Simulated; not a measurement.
Computed results, one entry a study.

```json
{"subject": "Pt(100) + 2 layers Ir(100) / 5.0 Å vacuum / Pt(100): current against voltage", "lattice_ang": [[2.7731, 0.0, 0.0], [0.0, 2.7731, 0.0], [0.0, 0.0, 69.8019]], "atoms": [["Pt", 0.0, 0.0, 0.1003], ["Pt", 0.5, 0.5, 0.1284], ["Pt", 0.0, 0.0, 0.1565], ["Pt", 0.5, 0.5, 0.1846], ["Pt", 0.0, 0.0, 0.2127], ["Pt", 0.5, 0.5, 0.2407], ["Pt", 0.0, 0.0, 0.2688], ["Pt", 0.5, 0.5, 0.2969], ["Pt", 0.0, 0.0, 0.325], ["Pt", 0.5, 0.5, 0.3531], ["Pt", 0.0, 0.0, 0.3812], ["Pt", 0.5, 0.5, 0.4093], ["Pt", 0.0, 0.0, 0.4374], ["Ir", 0.5, 0.5, 0.4646], ["Ir", 0.0, 0.0, 0.491], ["Pt", 0.0, 0.0, 0.5626], ["Pt", 0.5, 0.5, 0.5907], ["Pt", 0.0, 0.0, 0.6188], ["Pt", 0.5, 0.5, 0.6469], ["Pt", 0.0, 0.0, 0.675], ["Pt", 0.5, 0.5, 0.7031], ["Pt", 0.0, 0.0, 0.7312], ["Pt", 0.5, 0.5, 0.7593], ["Pt", 0.0, 0.0, 0.7873], ["Pt", 0.5, 0.5, 0.8154], ["Pt", 0.0, 0.0, 0.8435], ["Pt", 0.5, 0.5, 0.8716], ["Pt", 0.0, 0.0, 0.8997]], "method": "plane-wave DFT, PBE, PAW files; density and current solved under bias between two reservoirs (Landauer), atoms on ideal sites; PAW set soft_1 (and 1 further level or step)", "program": "unnamed code", "settings_of_one_run": "cutoff 420 eV, 7×7×1 k-mesh, Fermi-Dirac occupations, smearing width 0.1 eV, lead face Pt(100), overlayer Ir(100), overlayer layers 2, gap 5 A, plane to plane, PAW set soft 1", "cost": "1 run, 32 min in all on 4 threads of Arm Neoverse V1, shared host (the runs of this entry)", "notes": "The program’s warnings: xc potential rough in thin density. Spin-orbit coupling is left out, which matters for Ir and Pt.", "results": {"conductance_at_0_v": "7.7e13 S/m²", "current_density_at_minus_1_v": "-6.47e13 A/m²", "current_density_at_minus_0p5_v": "-3.40e13 A/m²", "current_density_at_0p5_v": "4.22e13 A/m²", "current_density_at_1_v": "7.69e13 A/m²", "voltage_drop_at_1_v": "0.984 V"}}
```

[Logs are printed without paths, hosts, clocks, repeated set-up lines and the standing remarks that a program may print on its own settings, such as how far it seeks lower states.]

[Hosts, paths, dates, database ids (printed as entryN), source tags and the programs' standing remarks are cut or masked in the printed files.]
